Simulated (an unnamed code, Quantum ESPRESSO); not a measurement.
# Work function of Ta(100), 5 layers, one monolayer of Br on bridge sites, part 2 of 6

Wanted: work functions and the surface dipole of Ta(100), 5 layers, one monolayer of Br on bridge sites at several levels, with their cost.

Quantum ESPRESSO 7.5; plane-wave DFT, PBE, GBRV ultrasoft pseudopotentials; geometry and cross-check by the unnamed code with PAW datasets.

So far. Step 2 (Relaxation with the unnamed code): The relaxation lowers the energy by 55 meV an atom. Held were the atoms numbered 1, 2 and 3; the forces quoted are those on the free ones.

### Step 3. Self-consistent run

The two faces differ, so the slab has a dipole. tefield with eamp = 0 and dipfield cancel the false field of the periodic images; the ramp (emaxpos, eopreg) must lie in the vacuum. pw.x drops all symmetry for this, which costs k-points.

Level of this step: plane-wave DFT, PBE, GBRV ultrasoft pseudopotentials (Quantum ESPRESSO 7.5).

Contents of scf.in:

```
&control
  prefix = 'scf'
  outdir = './out'
  pseudo_dir = './pseudo'
  calculation = 'scf'
  tprnfor = .true.
  tefield = .true.
  dipfield = .true.
/
&system
  ibrav = 0
  nat = 6
  ntyp = 2
  ecutwfc = 40
  ecutrho = 200
  occupations = 'smearing'
  smearing = 'mv'
  degauss = 0.02
  edir = 3
  emaxpos = 0.97
  eopreg = 0.04
  eamp = 0.0
/
&electrons
  conv_thr = 1e-07
  mixing_beta = 0.4
  electron_maxstep = 120
  mixing_mode = 'local-TF'
/
ATOMIC_SPECIES
  Ta  180.9479  ta_pbe_v1.uspp.F.UPF
  Br  79.9040  br_pbe_v1.4.uspp.F.UPF
CELL_PARAMETERS angstrom
  3.31000000000000 0.00000000000000 0.00000000000000
  0.00000000000000 3.31000000000000 0.00000000000000
  0.00000000000000 0.00000000000000 25.62000000000000
ATOMIC_POSITIONS crystal
  Ta  0.000000000000 0.000000000000 0.323965651800
  Ta  0.500000000000 0.500000000000 0.388563622200
  Ta  0.000000000000 0.000000000000 0.453161592500
  Ta  0.500000000000 0.500000000000 0.518296128178
  Ta  0.000000000000 0.000000000000 0.582299453587
  Br  0.500000000000 0.000000000000 0.663133739314
K_POINTS automatic
  8 8 1 0 0 0
```

The run is started by

```bash
$ OMP_NUM_THREADS=1 mpirun -n 4 pw.x -nk 4 -in scf.in > scf.out
```

Output:

```text
Program PWSCF v.7.5 starts
[citation notice left out]

     Parallel version (MPI & OpenMP), running on       4 processor cores
     Number of MPI processes:                 4
     Threads/MPI process:                     1

     MPI processes distributed on     1 nodes
[...]
Current dimensions of program PWSCF are:
     Max number of different atomic species (ntypx) = 10
     Max number of k-points (npk) =  40000
     Max angular momentum in pseudopotentials (lmaxx) =  4
     Presently no symmetry can be used with electric field

     K-points division:     npool     =       4
     Subspace diagonalization in iterative solution of the eigenvalue problem:
     a serial algorithm will be used

     G-vector sticks info
     --------------------
     sticks:   dense  smooth     PW     G-vecs:    dense   smooth      PW
     Sum         621     497    149                90381    64803   10985

     Using Slab Decomposition

     bravais-lattice index     =            0
     lattice parameter (alat)  =       6.2550  a.u.
     unit-cell volume          =    1894.2257 (a.u.)^3
     number of atoms/cell      =            6
     number of atomic types    =            2
     number of electrons       =        72.00
     number of Kohn-Sham states=           43
     kinetic-energy cutoff     =      40.0000  Ry
     charge density cutoff     =     200.0000  Ry
     scf convergence threshold =      1.0E-07
     mixing beta               =       0.4000
     number of iterations used =            8  local-TF  mixing
     Exchange-correlation=  SLA  PW   PBX  PBC
                           (   1   4   3   4   0   0   0)

     celldm(1)=   6.254993  celldm(2)=   0.000000  celldm(3)=   0.000000
     celldm(4)=   0.000000  celldm(5)=   0.000000  celldm(6)=   0.000000

     crystal axes: (cart. coord. in units of alat)
               a(1) = (   1.000000   0.000000   0.000000 )
               a(2) = (   0.000000   1.000000   0.000000 )
               a(3) = (   0.000000   0.000000   7.740181 )

     reciprocal axes: (cart. coord. in units 2 pi/alat)
               b(1) = (  1.000000  0.000000  0.000000 )
               b(2) = (  0.000000  1.000000  0.000000 )
               b(3) = (  0.000000  0.000000  0.129196 )

     PseudoPot. # 1 for Ta read from file:
     ./pseudo/ta_pbe_v1.uspp.F.UPF
     Pseudo is Ultrasoft + core correction, Zval = 13.0
     Generated by new atomic code, or converted to UPF format
     Using radial grid of  921 points,  7 beta functions with:
                l(1) =   0
                l(2) =   0
                l(3) =   1
                l(4) =   1
                l(5) =   2
                l(6) =   2
                l(7) =   3
     Q(r) pseudized with  6 coefficients,  rinner =    1.300   1.300   1.300
                                                       1.300   1.300   1.300
                                                       1.300

     PseudoPot. # 2 for Br read from file:
     ./pseudo/br_pbe_v1.4.uspp.F.UPF
     Pseudo is Ultrasoft + core correction, Zval =  7.0
     Generated by new atomic code, or converted to UPF format
     Using radial grid of  879 points,  6 beta functions with:
                l(1) =   0
                l(2) =   0
                l(3) =   1
                l(4) =   1
                l(5) =   2
                l(6) =   2
     Q(r) pseudized with  8 coefficients,  rinner =    1.100   1.100   1.100
                                                       1.100   1.100

     atomic species   valence    mass     pseudopotential
     Ta               13.00   180.94790     Ta( 1.00)
     Br                7.00    79.90400     Br( 1.00)

     No symmetry found

   Cartesian axes

     site n.     atom                  positions (alat units)
         1        Ta     tau(   1) = (   0.0000000   0.0000000   2.5075529  )
         2        Ta     tau(   2) = (   0.5000000   0.5000000   3.0075529  )
         3        Ta     tau(   3) = (   0.0000000   0.0000000   3.5075529  )
         4        Ta     tau(   4) = (   0.5000000   0.5000000   4.0117060  )
         5        Ta     tau(   5) = (   0.0000000   0.0000000   4.5071033  )
         6        Br     tau(   6) = (   0.5000000   0.0000000   5.1327753  )

     number of k points=    34  Marzari-Vanderbilt smearing, width (Ry)=  0.0200
                       cart. coord. in units 2pi/alat
        k(    1) = (   0.0000000   0.0000000   0.0000000), wk =   0.0312500
        k(    2) = (   0.0000000   0.1250000   0.0000000), wk =   0.0625000
        k(    3) = (   0.0000000   0.2500000   0.0000000), wk =   0.0625000
        k(    4) = (   0.0000000   0.3750000   0.0000000), wk =   0.0625000
        k(    5) = (   0.0000000  -0.5000000   0.0000000), wk =   0.0312500
        k(    6) = (   0.1250000   0.0000000   0.0000000), wk =   0.0625000
        k(    7) = (   0.1250000   0.1250000   0.0000000), wk =   0.0625000
        k(    8) = (   0.1250000   0.2500000   0.0000000), wk =   0.0625000
        k(    9) = (   0.1250000   0.3750000   0.0000000), wk =   0.0625000
        k(   10) = (   0.1250000  -0.5000000   0.0000000), wk =   0.0625000
[...]
k(   34) = (  -0.5000000  -0.5000000   0.0000000), wk =   0.0312500

     Dense  grid:    90381 G-vectors     FFT dimensions: (  30,  30, 225)

     Smooth grid:    64803 G-vectors     FFT dimensions: (  25,  25, 200)

     Initial potential from superposition of free atoms

     starting charge      71.9944, renormalised to      72.0000

     negative rho (up, down):  4.726E-01 0.000E+00

     Adding external electric field

     Computed dipole along edir(3) :
        Dipole               -0.0053 Ry au,         -0.0135 Debye
        Dipole field         -0.0000 Ry au,

        Potential amp.        0.0033 Ry
        Total length         46.4782 bohr

     Starting wfcs are   69 randomized atomic wfcs

     Self-consistent Calculation

     iteration #  1     ecut=    40.00 Ry     beta= 0.40
     Davidson diagonalization with overlap
     ethr =  1.00E-02,  avg # of iterations =  2.0

     negative rho (up, down):  4.766E-01 0.000E+00

     Adding external electric field

     Computed dipole along edir(3) :
        Dipole               -0.0275 Ry au,         -0.0699 Debye
        Dipole field         -0.0002 Ry au,

        Potential amp.        0.0170 Ry
[...]
iteration # 21     ecut=    40.00 Ry     beta= 0.40
[...]
negative rho (up, down):  4.921E-01 0.000E+00

[...]
Dipole               -0.0690 Ry au,         -0.1754 Debye
[...]
total energy              =    -756.14432756 Ry
     estimated scf accuracy    <       0.00007135 Ry

     iteration # 22     ecut=    40.00 Ry     beta= 0.40
[...]
negative rho (up, down):  4.920E-01 0.000E+00

[...]
Dipole               -0.0668 Ry au,         -0.1699 Debye
[...]
total energy              =    -756.14432729 Ry
     estimated scf accuracy    <       0.00007053 Ry

     iteration # 23     ecut=    40.00 Ry     beta= 0.40
[...]
negative rho (up, down):  4.921E-01 0.000E+00

[...]
Dipole               -0.0694 Ry au,         -0.1764 Debye
[...]
total energy              =    -756.14433786 Ry
     estimated scf accuracy    <       0.00003825 Ry

     iteration # 24     ecut=    40.00 Ry     beta= 0.40
[...]
negative rho (up, down):  4.921E-01 0.000E+00

[...]
Dipole               -0.0698 Ry au,         -0.1775 Debye
[...]
total energy              =    -756.14433839 Ry
     estimated scf accuracy    <       0.00000302 Ry

     iteration # 25     ecut=    40.00 Ry     beta= 0.40
[...]
negative rho (up, down):  4.921E-01 0.000E+00

[...]
Dipole               -0.0698 Ry au,         -0.1775 Debye
[...]
total energy              =    -756.14433859 Ry
     estimated scf accuracy    <       0.00000126 Ry

     iteration # 26     ecut=    40.00 Ry     beta= 0.40
[...]
negative rho (up, down):  4.922E-01 0.000E+00

[...]
Dipole               -0.0700 Ry au,         -0.1779 Debye
[...]
total energy              =    -756.14433864 Ry
     estimated scf accuracy    <       0.00000026 Ry

     iteration # 27     ecut=    40.00 Ry     beta= 0.40
[...]
negative rho (up, down):  4.922E-01 0.000E+00

[...]
Dipole               -0.0699 Ry au,         -0.1775 Debye
[...]
total energy              =    -756.14433862 Ry
     estimated scf accuracy    <       0.00000011 Ry

     iteration # 28     ecut=    40.00 Ry     beta= 0.40
[...]
negative rho (up, down):  4.923E-01 0.000E+00

[...]
Dipole               -0.0697 Ry au,         -0.1772 Debye
[...]
End of self-consistent calculation

          k = 0.0000 0.0000 0.0000 (  8049 PWs)   bands (ev):

   -64.1115 -63.9491 -63.1428 -63.0101 -62.9206 -30.6281 -30.4886 -30.4687
   -30.4616 -30.3551 -30.3234 -29.8064 -29.6897 -29.6885 -29.5814 -29.4114
   -29.4030 -29.2125 -29.1251 -29.1154 -12.0494  -3.3006  -2.1412  -0.7595
     0.5109   0.6944   0.7647   1.3058   1.4216   1.8535   2.2370   3.0258
     4.1223   4.6919   4.6920   4.8557   4.9220   4.9281   5.0391   5.5085
     5.6425   5.7101   6.8376

          k = 0.0000 0.1250 0.0000 (  8071 PWs)   bands (ev):

   -64.1102 -63.9477 -63.1396 -63.0076 -62.9238 -30.6320 -30.4974 -30.4921
   -30.4606 -30.3912 -30.3148 -29.8046 -29.7605 -29.6728 -29.5341 -29.4397
   -29.4140 -29.1833 -29.1460 -29.1351 -11.9765  -2.9880  -1.9306  -0.6421
     0.6434   0.8542   0.9138   1.3102   1.4662   1.7998   2.0705   2.9862
     3.9623   4.3006   4.3647   4.3987   4.8923   5.0149   5.0556   5.1297
     6.1550   6.2578   6.4249

          k = 0.0000 0.2500 0.0000 (  8121 PWs)   bands (ev):

   -64.1070 -63.9444 -63.1320 -63.0003 -62.9329 -30.6446 -30.5774 -30.5049
   -30.4728 -30.4411 -30.2940 -29.8537 -29.8286 -29.6251 -29.5178 -29.4662
   -29.4197 -29.2044 -29.1650 -29.1471 -11.7910  -2.1365  -1.4162  -0.3910
     0.0924   0.6833   1.0908   1.5720   1.6091   2.2230   2.6081   3.3605
     3.5966   3.7394   3.7535   4.2485   4.5103   4.7395   4.7659   5.4592
     6.0430   6.2656   6.4731

          k = 0.0000 0.3750 0.0000 (  8136 PWs)   bands (ev):

   -64.1037 -63.9411 -63.1242 -62.9895 -62.9455 -30.6622 -30.6521 -30.5495
   -30.5209 -30.4211 -30.2728 -29.9191 -29.8739 -29.5596 -29.5474 -29.4520
   -29.4169 -29.2888 -29.1610 -29.1436 -11.5900  -1.1739  -0.9275  -0.7244
    -0.1508   0.4929   1.1067   1.6714   2.2701   2.4439   3.1176   3.2139
     3.4840   3.6308   4.1125   4.1567   4.3084   4.5876   4.8760   5.4927
     5.7772   5.9570   6.1524

          k = 0.0000-0.5000 0.0000 (  8144 PWs)   bands (ev):

   -64.1024 -63.9397 -63.1209 -62.9822 -62.9537 -30.6826 -30.6701 -30.5801
   -30.5283 -30.4129 -30.2641 -29.9439 -29.8939 -29.5667 -29.5234 -29.4380
   -29.3816 -29.3673 -29.1541 -29.1479 -11.5014  -1.3173  -0.8889  -0.0644
     0.0871   0.3192   0.7699   1.7085   2.4637   2.9582   2.9697   3.0188
     3.2276   3.8794   4.0075   4.0171   4.1716   4.8236   5.2169   5.3224
     5.7987   6.0825   6.3999

          k = 0.1250 0.0000 0.0000 (  8071 PWs)   bands (ev):

   -64.1102 -63.9477 -63.1396 -63.0076 -62.9238 -30.6319 -30.5042 -30.4917
   -30.4534 -30.3613 -30.3468 -29.8049 -29.7613 -29.6718 -29.5338 -29.4477
   -29.4054 -29.1837 -29.1447 -29.1361 -11.9706  -2.9843  -1.8989  -0.6595
     0.4700   0.7409   0.9785   1.1105   1.3091   1.9785   2.2959   3.0448
     4.0005   4.2705   4.3992   4.4047   4.9498   4.9697   5.0910   5.3971
     6.0057   6.2559   6.3045

[...]
the Fermi energy is     4.1953 ev

!    total energy              =    -756.14433854 Ry
     estimated scf accuracy    <       0.00000008 Ry
     smearing contrib. (-TS)   =       0.00126732 Ry
     internal energy E=F+TS    =    -756.14560585 Ry

     The total energy is F=E-TS. E is the sum of the following terms:
     one-electron contribution =   -5375.48531371 Ry
     hartree contribution      =    2687.86308813 Ry
     xc contribution           =    -237.05776785 Ry
     ewald contribution        =    2168.53435535 Ry
     electric field correction =       0.00003223 Ry

     convergence has been achieved in  28 iterations

     negative rho (up, down):  4.923E-01 0.000E+00

     Forces acting on atoms (cartesian axes, Ry/au):

     atom    1 type  1   force =     0.00000020    0.00000025    0.04894363
     atom    2 type  1   force =    -0.00000023   -0.00000008   -0.05294455
     atom    3 type  1   force =     0.00000005   -0.00000005    0.00345656
     atom    4 type  1   force =    -0.00000004   -0.00000001    0.00121508
     atom    5 type  1   force =     0.00000001   -0.00000001   -0.00162288
     atom    6 type  2   force =     0.00000001   -0.00000010    0.00095216

     Total force =     0.072219     Total SCF correction =     0.001177

[...]
=------------------------------------------------------------------------------=
   JOB DONE.
=------------------------------------------------------------------------------=
[key lines of the parts left out:]
Dipole field         -0.0005 Ry au,
```

This step gave:

- free energy: -10287.8678 eV
- Fermi energy: 4.195 eV
- dipole along the normal: -0.03689 e·Å

The run needed 28 iterations to bring the estimated error under 1e-07 Ry; the largest force on any atom, held or free, is 1.36 eV/Å.

### Step 4. Electrostatic potential

plot_num = 11 writes the bare and Hartree potential. It leaves out exchange and correlation, which fade slowly, so it flattens close to the surface.

Contents of pot.in:

```
&inputpp
  prefix = 'scf'
  outdir = './out'
  filplot = 'pot.dat'
  plot_num = 11
/
```

The run is started by

```bash
$ OMP_NUM_THREADS=1 mpirun -n 4 pp.x -in pot.in > pot.out
```

Output:

```text
[banner, memory and clock lines left out]
Program POST-PROC v.7.5 starts

          URL

     ./out/scf.save/

     IMPORTANT: XC functional enforced from input :
     Exchange-correlation= PBE
                           (   1   4   3   4   0   0   0)
     Any further DFT definition will be discarded
     Please, verify this is what you really want

     negative rho (up, down):  4.923E-01 0.000E+00

     Adding external electric field

     Computed dipole along edir(3) :
        Dipole               -0.0697 Ry au,         -0.1772 Debye
        Dipole field         -0.0005 Ry au,

        Potential amp.        0.0430 Ry
        Total length         46.4782 bohr

     Calling punch_plot, plot_num =  11

     Adding external electric field

     Computed dipole along edir(3) :
        Dipole               -0.0697 Ry au,         -0.1772 Debye
        Dipole field         -0.0005 Ry au,

        Potential amp.        0.0430 Ry
        Total length         46.4782 bohr

     Writing data to file  pot.dat
     Message from routine chdens:
     namelist plot not found or invalid, exiting
```

This step gave:

```
work function of the upper face                                       : 4.625 eV
slope of the potential above                                          : 1.57e-5 eV/Å
upper vacuum line continued to the top atoms, over the Fermi level    : 4.625 eV
work function of the lower face                                       : 4.015 eV
slope of the potential below                                          : -0.001057 eV/Å
lower vacuum line continued to the bottom atoms, over the Fermi level : 4.009 eV
```

Electrostatic potential energy of an electron, with the sawtooth; zero at the Fermi level. The potential energy, planar mean by z:

```csv
z (Å),"potential energy, planar mean (eV)"
0.0,4.17
0.5,4.02
1.0,4.02
1.5,4.02
2.0,4.02
2.5,4.02
3.0,4.02
3.5,4.01
4.0,4.01
4.5,4.00
5.0,3.97
5.5,3.89
6.0,3.67
6.5,3.06
7.0,1.35
7.5,-2.77
8.0,-5.17
8.5,-5.50
9.0,-6.16
9.5,-5.43
10.0,-4.90
10.5,-5.76
11.0,-5.82
11.5,-4.87
12.0,-5.28
12.5,-5.88
13.0,-4.99
13.5,-4.91
14.0,-6.09
14.5,-5.83
15.0,-5.27
15.5,-4.51
16.0,-1.35
16.5,-2.29
17.0,7.71
17.5,-1.39
18.0,2.67
18.5,4.23
19.0,4.55
19.5,4.61
20.0,4.62
20.5,4.62
21.0,4.62
21.5,4.63
22.0,4.63
22.5,4.63
23.0,4.63
23.5,4.63
24.0,4.63
24.5,4.62
25.0,4.54
25.5,4.24
```

Electrostatic potential energy in the ca plane at fractional y = 0.000, with atoms of Ta and Br within 0.2 Å of it. With pseudopotentials it is smooth inside the atoms' cores, unlike the true potential.

Ten even steps from '0' (-17 eV) to '9' (5 eV), each cell a mean:
```
24204874025303785014302678899999999999999999
00026886200026886200014544579999999999999999
22367887632357888632245211148999999999999999
66788888877788888877675099726999999999999999
77888888888888888887775299926999999999999999
54578888755578888754565156327999999999999999
00047887410136887410025421368999999999999999
12005885012104885102103677789999999999999999
47304874047403784037402688999999999999999999
```
Columns run along c (16.0 Å, from fractional 0.31 to 0.93 of the cell; values clipped at the 3rd and 97th percentile), rows up along a (3.3 Å). Atoms in or near the plane, at fractional coordinates: Ta at (0.32, 0.00), Ta at (0.45, 0.00), Ta at (0.58, 0.00), Br at (0.66, 0.50).

The vacuum is flat to 1.1 meV/Å, so its level is well defined. Inside the slab the curve depends on the local part of the pseudopotentials; only the vacuum level has a meaning of its own.

### Step 5. Macroscopic average

average.x takes the planar mean and smooths it over a window of one repeat.

Contents of avg.in:

```
1
pot.dat
1.0
619
3
3.1274967363
```

The run is started by

```bash
$ OMP_NUM_THREADS=1 average.x < avg.in > avg.out
```

Output:

```text
[banner, memory and clock lines left out]
Program AVERAGE v.7.5 starts

          URL

     Reading header from file  pot.dat
     Reading data from file  pot.dat
     Output written to file avg.dat

[...]
```

Read from the output:

| Property | Result |
| --- | --- |
| average.x's running mean inside the slab, on the run's own zero | -1.254 eV |
| mean potential by an exact Fourier window inside the slab, on the run's own zero | -1.256 eV |

Electrostatic potential energy of an electron, with the sawtooth; zero at the Fermi level; window 1.6550 Å. Potential energy against z:

```csv
z (Å),planar mean (eV),running mean (eV)
0.0,4.17,4.22
0.5,4.01,4.07
1.0,4.02,4.02
1.5,4.02,4.02
2.0,4.02,4.02
2.5,4.02,4.02
3.0,4.02,4.01
3.5,4.01,4.01
4.0,4.01,4.01
4.5,4.00,3.99
5.0,3.97,3.95
5.5,3.90,3.83
6.0,3.67,3.49
6.5,3.05,2.56
7.0,1.36,0.453
7.5,-2.77,-2.11
8.0,-5.17,-4.32
8.5,-5.50,-5.53
9.0,-6.16,-5.64
9.5,-5.43,-5.51
10.0,-4.90,-5.44
10.5,-5.76,-5.48
11.0,-5.83,-5.47
11.5,-4.88,-5.38
12.0,-5.28,-5.34
12.5,-5.89,-5.32
13.0,-4.99,-5.28
13.5,-4.91,-5.36
14.0,-6.09,-5.56
14.5,-5.84,-5.68
15.0,-5.27,-5.10
15.5,-4.51,-3.78
16.0,-1.30,-2.22
16.5,-2.27,1.14
17.0,7.79,1.58
17.5,-1.55,2.96
18.0,2.68,2.32
18.5,4.24,3.62
19.0,4.55,4.42
19.5,4.61,4.58
20.0,4.62,4.62
20.5,4.62,4.62
21.0,4.62,4.62
21.5,4.63,4.62
22.0,4.63,4.63
22.5,4.63,4.63
23.0,4.63,4.63
23.5,4.62,4.63
24.0,4.62,4.63
24.5,4.63,4.59
25.0,4.54,4.46
25.5,4.24,4.27
```

Where the running mean is not flat inside, average.x's window, rounded to the grid, doesn't match the spacings there.

(Part 2 of 6 ends here.)

[Logs are printed without paths, hosts, clocks, repeated set-up lines and the standing remarks that a program may print on its own settings, such as how far it seeks lower states.]

[Hosts, paths, dates, database ids (printed as entryN), source tags and the programs' standing remarks are cut or masked in the printed files.]

[Maps of the electrostatic potential energy from the unnamed code leave out the sawtooth potential of an applied field or a dipole correction, so their vacuum need not be flat; planar profiles and work functions include it.]
